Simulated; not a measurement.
# K on Ru(0001): change of the work function

How does one ordered layer of K (hcp site) change the work function of Ru(0001), and what dipole does each adsorbate carry?

Main program and level: unnamed code; plane-wave DFT, PBE, built-in PAW.

Report form: the programs' logs are mostly left out.

## (1) Starting point

The cell holds 4 atoms: 4 Ru. Its edges and angles: a = 2.700 Å, b = 2.700 Å, c = 24.415 Å, α = 90.0°, β = 90.0°, γ = 60.0°. Vacuum lies along c.

Structure file:

```cif
data_structure
_symmetry_space_group_name_H-M 'P 1'
_symmetry_Int_Tables_number 1
_cell_length_a 2.7000
_cell_length_b 2.7000
_cell_length_c 24.4152
_cell_angle_alpha 90.000
_cell_angle_beta 90.000
_cell_angle_gamma 60.000
_cell_volume 154.14
loop_
_atom_site_label
_atom_site_type_symbol
_atom_site_fract_x
_atom_site_fract_y
_atom_site_fract_z
_atom_site_occupancy
Ru1 Ru 0.66667 0.66667 0.36862 1
Ru2 Ru 0.00000 0.00000 0.45621 1
Ru3 Ru 0.66667 0.66667 0.54379 1
Ru4 Ru 0.00000 0.00000 0.63138 1
```

## (2) The clean slab

The bare slab comes first, as the zero from which every change is counted. The two lowest layers are held at bulk places and the upper ones relax. The dipole correction removes the false field that a one-sided slab makes across the periodic vacuum, so each face gets a flat vacuum level of its own.

input.yaml

```yaml
crystal:
  lattice:
    - [2.7, 0.0, 0.0]
    - [1.35, 2.3382685902, 0.0]
    - [0.0, 0.0, 24.4152]
  atoms:
    - { symbol: Ru, position: [0.6666666667, 0.6666666667, 0.3686228251] }
    - { symbol: Ru, position: [0.0, 0.0, 0.4562076084] }
    - { symbol: Ru, position: [0.6666666667, 0.6666666667, 0.5437923916] }
    - { symbol: Ru, position: [0.0, 0.0, 0.6313771749] }
kpoints:
  mp_grid: { grid: [13, 13, 1] }
hamiltonian:
  xc: pbe
scf:
  occupations: { method: fermi_dirac, width: 0.1 }
  convergence: { dr2_threshold: 1.0e-08 }
efield:
  axis: 3
  dipole_correction: true
  ramp_position: 0.97
  ramp_width: 0.06
relax:
  f_tol: 0.02
  max_steps: 60
  constraints: [{ sites: [0, 1] }]
output:
  write_potential: true
  write_density: true
  volumetric_format: npy
```

Run with:

```sh
dft run input.yaml --threads 4 --pin off --max-ram 6144MiB --backend cpu --events-out ev --progress --plain --runs-dir out
```

The job ended after 8.2 s (4 threads of Arm Neoverse V2, shared host; peak memory 0.53 GiB).

Step by step:

| step | energy less that of the first step (eV) | largest force component (eV/Å) |
| --- | --- | --- |
| 1 | 0.0000 | 0.5687 |
| 2 | -0.0124 | 0.2629 |
| 3 | -0.0158 | 0.0160 |

Forces are held to the 6 operations that the run works with; a distortion that breaks them can't arise in this run.

The atoms that moved most (Å):

| atom | dx | dy | dz | length |
| --- | --- | --- | --- | --- |
| Ru4 | 0.000 | 0.000 | -0.038 | 0.038 |
| Ru3 | 0.000 | 0.000 | 0.021 | 0.021 |

Numbers from this step:

```yaml
energy_at_zero_smearing: -23512.6519 eV
work_function_upper_face: 5.030 eV
work_function_lower_face: 5.061 eV
dipole_along_the_normal: 0.001092 e·Å
step_between_the_vacuum_levels: -0.03130 eV
```

Running mean over 2.138 Å of the planar mean; the ramp of the sawtooth is left out. Table of electron's electrostatic potential energy less the Fermi level by z:

z (Å), electron's electrostatic potential energy less the Fermi level (eV) and a bar from the least value:
```
      3.0        5.1 ##############################
      3.5        5.1 ##############################
      4.0        5.1 ##############################
      4.5        5.1 ##############################
      5.0        5.1 ##############################
      5.5        5.0 ##############################
      6.0        5.0 ##############################
      6.5        4.7 ##############################
      7.0        3.9 ############################
      7.5        0.7 ########################
      8.0       -6.3 #############
      8.5      -12.4 #####
      9.0      -14.3 ##
      9.5      -14.5 #
     10.0      -14.7 #
     10.5      -14.7 #
     11.0      -14.8 #
     11.5      -14.8 #
     12.0      -14.6 #
     12.5      -14.6 #
     13.0      -14.9 #
     13.5      -15.0 #
     14.0      -15.5 
     14.5      -15.5 
     15.0      -14.9 #
     15.5      -14.2 ##
     16.0      -11.4 ######
     16.5       -4.4 ################
     17.0        1.9 #########################
     17.5        4.2 #############################
     18.0        4.8 ##############################
     18.5        5.0 ##############################
     19.0        5.0 ##############################
     19.5        5.0 ##############################
     20.0        5.0 ##############################
     20.5        5.0 ##############################
     21.0        5.0 ##############################
```

The relaxation took 3 steps and lowered the energy by 0.016 eV; the largest force on the free atoms ends at 0.016 eV/Å.

The work function of the upper face is 5.03 eV.

## (3) Adsorbate added

System of this step: K/Ru(0001). The cell holds 17 atoms: 16 Ru and 1 K. Its edges and angles: a = 5.400 Å, b = 5.400 Å, c = 27.694 Å, α = 90.0°, β = 90.0°, γ = 60.0°. Vacuum lies along c.

The clean slab as it ended is repeated in the plane and the adsorbate is set on one face; the cell's size fixes the coverage, and the k-mesh shrinks with it to keep the sampling density about even. Adsorbate and upper layers relax, since the dipole depends on the height.

input.yaml

```yaml
crystal:
  lattice:
    - [5.4, 0.0, 0.0]
    - [2.7, 4.6765371804, 0.0]
    - [0.0, 0.0, 27.6936067313]
  atoms:
    - { symbol: Ru, position: [0.3333333333, 0.3333333333, 0.324984755] }
    - { symbol: Ru, position: [0.0, 0.0, 0.4022011329] }
    - { symbol: Ru, position: [0.3333333333, 0.3333333333, 0.4801696004] }
    - { symbol: Ru, position: [0.0, 0.0, 0.5552616944] }
    - { symbol: Ru, position: [0.3333333333, 0.8333333333, 0.324984755] }
    - { symbol: Ru, position: [0.0, 0.5, 0.4022011329] }
    - { symbol: Ru, position: [0.3333333333, 0.8333333333, 0.4801696004] }
    - { symbol: Ru, position: [0.0, 0.5, 0.5552616944] }
    - { symbol: Ru, position: [0.8333333333, 0.3333333333, 0.324984755] }
    - { symbol: Ru, position: [0.5, 0.0, 0.4022011329] }
    - { symbol: Ru, position: [0.8333333333, 0.3333333333, 0.4801696004] }
    - { symbol: Ru, position: [0.5, 0.0, 0.5552616944] }
    - { symbol: Ru, position: [0.8333333333, 0.8333333333, 0.324984755] }
    - { symbol: Ru, position: [0.5, 0.5, 0.4022011329] }
    - { symbol: Ru, position: [0.8333333333, 0.8333333333, 0.4801696004] }
    - { symbol: Ru, position: [0.5, 0.5, 0.5552616944] }
    - { symbol: K, position: [0.3333333333, 0.3333333333, 0.675015245] }
kpoints:
  mp_grid: { grid: [7, 7, 1] }
hamiltonian:
  xc: pbe
scf:
  occupations: { method: fermi_dirac, width: 0.1 }
  convergence: { dr2_threshold: 1.0e-08 }
efield:
  axis: 3
  dipole_correction: true
  ramp_position: 0.97
  ramp_width: 0.06
relax:
  f_tol: 0.02
  max_steps: 60
  constraints: [{ sites: [0, 1, 4, 5, 8, 9, 12, 13] }]
output:
  bader: true
  dos: { projected: true, e_range: [-8, 4] }
  write_potential: true
  write_density: true
  volumetric_format: npy
  elf: true
```

It took 2.7 min on 4 threads; peak memory 2.8 GiB.

Step by step:

| step | energy less that of the first step (eV) | largest force component (eV/Å) |
| --- | --- | --- |
| 1 | 0.0000 | 0.4886 |
| 2 | -0.0419 | 0.4275 |
| 3 | -0.1032 | 0.1780 |
| 4 | -0.1098 | 0.1159 |
| 5 | -0.1136 | 0.0159 |

The run keeps the 6 symmetry operations that it works with, so distortions that break them were not tested.

The atoms that moved most (Å):

| atom | dx | dy | dz | length |
| --- | --- | --- | --- | --- |
| K17 | 0.000 | 0.000 | -0.370 | 0.370 |
| Ru4 | 0.000 | 0.000 | 0.030 | 0.030 |
| Ru16 | 0.015 | 0.009 | 0.006 | 0.019 |
| Ru8 | -0.015 | 0.009 | 0.006 | 0.019 |
| Ru12 | 0.000 | -0.018 | 0.006 | 0.019 |
| Ru3 | 0.000 | 0.000 | 0.006 | 0.006 |

The relaxed structure:

```cif
data_structure
_symmetry_space_group_name_H-M 'P 1'
_symmetry_Int_Tables_number 1
_cell_length_a 5.4000
_cell_length_b 5.4000
_cell_length_c 27.6936
_cell_angle_alpha 90.000
_cell_angle_beta 90.000
_cell_angle_gamma 60.000
_cell_volume 699.35
loop_
_atom_site_label
_atom_site_type_symbol
_atom_site_fract_x
_atom_site_fract_y
_atom_site_fract_z
_atom_site_occupancy
Ru1 Ru 0.33333 0.33333 0.32498 1
Ru2 Ru 0.00000 0.00000 0.40220 1
Ru3 Ru 0.33333 0.33333 0.48039 1
Ru4 Ru 0.00000 0.00000 0.55634 1
Ru5 Ru 0.33333 0.83333 0.32498 1
Ru6 Ru 0.00000 0.50000 0.40220 1
Ru7 Ru 0.33257 0.83371 0.48012 1
Ru8 Ru 0.99618 0.50191 0.55549 1
Ru9 Ru 0.83333 0.33333 0.32498 1
Ru10 Ru 0.50000 0.00000 0.40220 1
Ru11 Ru 0.83371 0.33257 0.48012 1
Ru12 Ru 0.50191 0.99618 0.55549 1
Ru13 Ru 0.83333 0.83333 0.32498 1
Ru14 Ru 0.50000 0.50000 0.40220 1
Ru15 Ru 0.83371 0.83371 0.48012 1
Ru16 Ru 0.50191 0.50191 0.55549 1
K17 K 0.33333 0.33333 0.66165 1
```

This step gave:

```yaml
energy_at_zero_smearing: -95589.4409 eV
work_function_upper_face: 1.672 eV
work_function_lower_face: 5.065 eV
dipole_along_the_normal: 0.4735 e·Å
step_between_the_vacuum_levels: -3.393 eV
```

Running mean over 2.138 Å of the planar mean; the ramp of the sawtooth is left out. Table of electron's electrostatic potential energy less the Fermi level by z:

z (Å), electron's electrostatic potential energy less the Fermi level (eV) and a bar from the least value:
```
      3.5        5.1 ##############################
      4.0        5.1 ##############################
      4.5        5.1 ##############################
      5.0        5.1 ##############################
      5.5        5.0 ##############################
      6.0        5.0 ##############################
      6.5        4.8 ##############################
      7.0        3.9 ############################
      7.5        0.8 ########################
      8.0       -6.3 #############
      8.5      -12.4 ####
      9.0      -14.3 ##
      9.5      -14.5 #
     10.0      -14.7 #
     10.5      -14.7 #
     11.0      -14.8 #
     11.5      -14.8 #
     12.0      -14.6 #
     12.5      -14.6 #
     13.0      -14.8 #
     13.5      -15.0 #
     14.0      -15.3 
     14.5      -15.3 
     15.0      -14.8 #
     15.5      -14.2 ##
     16.0      -11.6 #####
     16.5       -5.3 ###############
     17.0       -0.1 ######################
     17.5        0.5 #######################
     18.0       -0.4 ######################
     18.5       -0.9 #####################
     19.0       -0.8 #####################
     19.5        0.0 #######################
     20.0        0.9 ########################
     20.5        1.3 ########################
     21.0        1.4 #########################
     21.5        1.5 #########################
     22.0        1.6 #########################
     22.5        1.6 #########################
     23.0        1.6 #########################
     23.5        1.7 #########################
     24.0        1.7 #########################
     24.5        1.7 #########################
```

The density of states has structure finer than the step of the table below, so its rows give means over 0.5 eV, whole bins alone (the curve runs from -8 to 1.98 eV). Peaks (eV: height): -4.12: 50.2, -3.46: 38.9, -2.62: 41.7, -2.20: 54.1, -2.02: 39.4, 0.96: 46.1, 1.32: 43.3.

Table of density of states by energy, zero at the Fermi level; means over each step:

| energy (eV) | density of states (states/eV a cell) |
| --- | --- |
| -7.5 | 0.359 |
| -7.0 | 0.900 |
| -6.5 | 1.15 |
| -6.0 | 8.51 |
| -5.5 | 20.5 |
| -5.0 | 18.1 |
| -4.5 | 21.6 |
| -4.0 | 20.7 |
| -3.5 | 15.3 |
| -3.0 | 18.8 |
| -2.5 | 24.1 |
| -2.0 | 33.0 |
| -1.5 | 27.1 |
| -1.0 | 17.2 |
| -0.5 | 17.1 |
| 0.0 | 19.7 |
| 0.5 | 19.4 |
| 1.0 | 27.4 |
| 1.5 | 25.9 |

Projected DOS per atom over height of the atomic layer and energy from the Fermi level. Layers: Ru4 Ru4 Ru4 Ru4 K from below.

Ten even steps from '_' (0.00 states/eV) to '@' (2.34 states/eV), each cell a mean:
```
--------__
**%%%%++::
**++++**::
++====++::
**----++..
**----++__
++--::==..
##**++##__
@@****@@__
##++++%%__
**##**##__
======--__
========__
++****++__
**++++++__
--****==__
::##%%--__
__--==..__
__________
__________
__________
__________
```
Columns: height of the atomic layer (Å) from 9 to 18.3 (not evenly spaced); rows upwards: energy from the Fermi level (eV) from -7.96 to 1.95.

ELF in the ca plane at fractional y = 0.333, with atoms of Ru and K within 0.2 Å of it. It is the smooth field of the valence electrons, not physical close to the nuclei.

Ten even steps from '0' (0.00) to '9' (0.86), each cell a mean:
```
76533222333576433222333321000001111100000000
56633333324756633333333322111111111100000000
45633333324746633333443332111111111100000000
77533222333676433223333321000001111100000000
43332243233333232343222210000000011110000000
33332354223333332454222101221000011110000000
33232344233333232343221026775200001111000000
66533222333566433223331169999510001111000000
56633333324756633333431289899730001111000000
45633333324746633333431299789830001111000000
77533222333677533223331179999620001111000000
43232243233333232333221026886300001111000000
33332354223333332454222101221000011110000000
33232344233233232343222200000000011110000000
```
Columns run along c (16.0 Å, from fractional 0.32 to 0.90 of the cell), rows up along a (5.4 Å). Atoms in or near the plane, at fractional coordinates: Ru at (0.32, 0.33), Ru at (0.48, 0.33), Ru at (0.32, 0.83), Ru at (0.48, 0.83), K at (0.66, 0.33).

Electrostatic potential energy in the ca plane at fractional y = 0.333, with atoms of Ru and K within 0.2 Å of it. With pseudopotentials it is smooth inside the atoms' cores, unlike the true potential.

Values in eV, 8 rows by 16 columns, each cell a mean:
```
-59  -1   2  -2 -60 -16   3   6   9   8   8   8   8   8   8   8
-74  -4   4  -5 -75 -25   5   8   9   9   8   8   8   8   8   8
-17   2 -10   2 -17  -1  -7   2   9   7   7   7   8   8   8   8
 -2   2 -18   2  -2   3 -13  -1   7   1   4   7   8   8   8   8
-59  -1   1  -2 -59 -16   3   6   3 -30 -10   6   8   8   8   8
-74  -4   4  -4 -75 -25   5   7   1 -39 -15   6   8   8   8   8
-17   2 -10   2 -17  -1  -7   2   6  -8   0   7   8   8   8   8
 -1   2 -18   2  -1   3 -14  -1   8   6   6   7   8   8   8   8
```
Columns run along c (16.0 Å, from fractional 0.32 to 0.90 of the cell; values clipped at the 3rd and 97th percentile), rows up along a (5.4 Å). Atoms in or near the plane, at fractional coordinates: Ru at (0.32, 0.33), Ru at (0.48, 0.33), Ru at (0.32, 0.83), Ru at (0.48, 0.83), K at (0.66, 0.33).

Valence density in the ca plane at fractional y = 0.333, with atoms of Ru and K within 0.2 Å of it. It is the smooth field of the valence electrons, not physical close to the nuclei.

Values in units of 1e0 e/Å³, 8 rows by 16 columns, each cell a mean:
```
5.3 0.6 0.4 0.6 5.4 1.5 0.4 0.2 0.0 0.0 0.0 0.0 0.0 0.0 0.0 0.0
7.4 0.7 0.3 0.8 7.5 2.2 0.3 0.2 0.0 0.0 0.0 0.0 0.0 0.0 0.0 0.0
1.5 0.4 0.9 0.4 1.5 0.6 0.9 0.4 0.1 0.0 0.0 0.0 0.0 0.0 0.0 0.0
0.6 0.4 1.3 0.4 0.6 0.4 1.1 0.5 0.1 0.3 0.1 0.0 0.0 0.0 0.0 0.0
5.3 0.6 0.4 0.6 5.3 1.6 0.4 0.2 0.2 2.6 0.9 0.0 0.0 0.0 0.0 0.0
7.4 0.7 0.3 0.7 7.5 2.3 0.3 0.2 0.3 3.4 1.3 0.0 0.0 0.0 0.0 0.0
1.5 0.4 0.9 0.4 1.5 0.6 0.8 0.4 0.1 0.8 0.3 0.0 0.0 0.0 0.0 0.0
0.5 0.4 1.3 0.4 0.6 0.4 1.2 0.5 0.1 0.0 0.0 0.0 0.0 0.0 0.0 0.0
```
Columns run along c (16.0 Å, from fractional 0.32 to 0.90 of the cell), rows up along a (5.4 Å). Atoms in or near the plane, at fractional coordinates: Ru at (0.32, 0.33), Ru at (0.48, 0.33), Ru at (0.32, 0.83), Ru at (0.48, 0.83), K at (0.66, 0.33).

The relaxation took 5 steps and lowered the energy by 0.11 eV; the largest force on the free atoms ends at 0.016 eV/Å.

By hand: a sheet of dipoles makes a step −p/(ε₀A) in the electron's potential. With e/ε₀ = 180.95 V·Å, p = 0.4735 e·Å and A = 25.25 Å², that is −180.95 × (0.4735) / 25.25 = -3.392 eV, and the two vacuum levels of the run differ by -3.393 eV.

The covered face has 1.67 eV, -3.36 eV against the clean one; the bare back face has moved by +0.00 eV, a measure of how thin the slab is.

## (4) Work function against coverage

This step: plane-wave DFT, PBE, built-in PAW; work function against coverage.

The runs are now put side by side.

Numbers from this step:

| Quantity | Value |
| --- | --- |
| work function of the clean face | 5.030 eV |
| largest change of the work function | -3.357 eV |

The work function of the covered face by coverage:

| coverage (adsorbates/nm²) | work function of the covered face (eV) |
| --- | --- |
| 0.00 | 5.03 |
| 3.96 | 1.67 |

The dipole per adsorbate comes from the change of the cell's dipole. Coverage, by row:

| coverage (1/nm²) | coverage (ML) | work function (eV) | change (eV) | dipole per adsorbate, positive end outwards (debye) | mean height of the added atoms over the highest substrate atom (Å) |
| --- | --- | --- | --- | --- | --- |
| 3.96 | 0.25 | 1.672 | -3.357 | 2.253 | 2.916 |

## (5) The slab at 0.25 ML, atoms frozen

This step: plane-wave DFT, PBE, built-in PAW.

To see where the charge goes, the covered slab, the bare substrate and the adsorbate layer are each run at the same frozen positions and on the same grid.

input.yaml

```yaml
crystal:
  lattice:
    - [5.4, 0.0, 0.0]
    - [2.7, 4.6765371804, 0.0]
    - [0.0, 0.0, 27.6936067313]
  atoms:
    - { symbol: Ru, position: [0.3333333333, 0.3333333333, 0.324984755] }
    - { symbol: Ru, position: [0.0, 0.0, 0.4022011329] }
    - { symbol: Ru, position: [0.3333333333, 0.3333333333, 0.4803867823] }
    - { symbol: Ru, position: [0.0, 0.0, 0.5563408708] }
    - { symbol: Ru, position: [0.3333333333, 0.8333333333, 0.324984755] }
    - { symbol: Ru, position: [0.0, 0.5, 0.4022011329] }
    - { symbol: Ru, position: [0.3325717648, 0.8337141176, 0.4801241277] }
    - { symbol: Ru, position: [-0.0038213457, 0.5019106729, 0.5554874896] }
    - { symbol: Ru, position: [0.8333333333, 0.3333333333, 0.324984755] }
    - { symbol: Ru, position: [0.5, 0.0, 0.4022011329] }
    - { symbol: Ru, position: [0.8337141176, 0.3325717648, 0.4801241277] }
    - { symbol: Ru, position: [0.5019106729, -0.0038213457, 0.5554874896] }
    - { symbol: Ru, position: [0.8333333333, 0.8333333333, 0.324984755] }
    - { symbol: Ru, position: [0.5, 0.5, 0.4022011329] }
    - { symbol: Ru, position: [0.8337141176, 0.8337141176, 0.4801241277] }
    - { symbol: Ru, position: [0.5019106729, 0.5019106729, 0.5554874896] }
    - { symbol: K, position: [0.3333333333, 0.3333333333, 0.6616487213] }
kpoints:
  mp_grid: { grid: [7, 7, 1] }
hamiltonian:
  xc: pbe
scf:
  occupations: { method: fermi_dirac, width: 0.1 }
  convergence: { dr2_threshold: 1.0e-08 }
efield:
  axis: 3
  dipole_correction: true
  ramp_position: 0.97
  ramp_width: 0.06
output:
  write_potential: true
  write_density: true
  volumetric_format: npy
```

It took 36 s on 4 threads; peak memory 2.6 GiB.

Numbers from this step:

```
energy at zero smearing        : -95589.4412 eV
work function, upper face      : 1.679 eV
dipole along the normal        : 0.4726 e·Å
step between the vacuum levels : -3.387 eV
```

The work function of the upper face is 1.68 eV.

## (6) The substrate of the 0.25 ML cell alone

System of this step: K/Ru(0001), substrate alone, atoms held. The cell holds 16 atoms: 16 Ru. Its edges and angles: a = 5.400 Å, b = 5.400 Å, c = 27.694 Å, α = 90.0°, β = 90.0°, γ = 60.0°. Vacuum lies along c.

The second part, atoms unmoved.

Changes to input.yaml since step 5:

```diff
@@ -22,3 +22,2 @@
     - { symbol: Ru, position: [0.5019106729, 0.5019106729, 0.5554874896] }
-    - { symbol: K, position: [0.3333333333, 0.3333333333, 0.6616487213] }
 kpoints:
```

Elapsed: 31 s, on 4 threads; peak memory 2.5 GiB.

This step gave:

```yaml
energy_at_zero_smearing: -94050.5610 eV
work_function_upper_face: 5.047 eV
work_function_lower_face: 5.076 eV
dipole_along_the_normal: 0.004015 e·Å
step_between_the_vacuum_levels: -0.02877 eV
```

The work function of the upper face is 5.05 eV.

## (7) The adsorbate layer of the 0.25 ML cell alone

System of this step: K/Ru(0001), adsorbate layer alone, atoms held. The cell holds 1 atom: 1 K. Its edges and angles: a = 5.400 Å, b = 5.400 Å, c = 27.694 Å, α = 90.0°, β = 90.0°, γ = 60.0°. Vacuum lies along c.

The third part; a free layer of atoms may carry a moment, so spin is on.

input.yaml, the sections that differ from step 6:

```yaml
crystal:
  lattice:
    - [5.4, 0.0, 0.0]
    - [2.7, 4.6765371804, 0.0]
    - [0.0, 0.0, 27.6936067313]
  atoms:
    - { symbol: K, position: [0.3333333333, 0.3333333333, 0.6616487213], spin: 1.0 }
magnetization:
  spin_polarized: true
# kpoints, hamiltonian, scf, efield, output: as in step 6
```

Run time: 5 s. Hardware: 4 threads; peak memory 0.86 GiB; 18 s of CPU time.

This step gave:

* energy at zero smearing: -1537.4337 eV
* work function, upper face: 2.443 eV
* dipole along the normal: 8.07e-6 e·Å

At this spacing and smearing the free layer keeps no moment.

[end of part 1 of 2]

[Logs are printed without paths, hosts, clocks, repeated set-up lines and the standing remarks that a program may print on its own settings, such as how far it seeks lower states.]

[Hosts, paths, dates, database ids (printed as entryN), source tags and the programs' standing remarks are cut or masked in the printed files.]

[Maps of the electrostatic potential energy from the program leave out the sawtooth potential of an applied field or a dipole correction, so their vacuum need not be flat; planar profiles and work functions include it.]

[The density of states shown here was stored with 400 of the rows of the run's finer table, so its peaks can read low, often by over a quarter, or be missed, and its means over a window can be off by a tenth or more.]
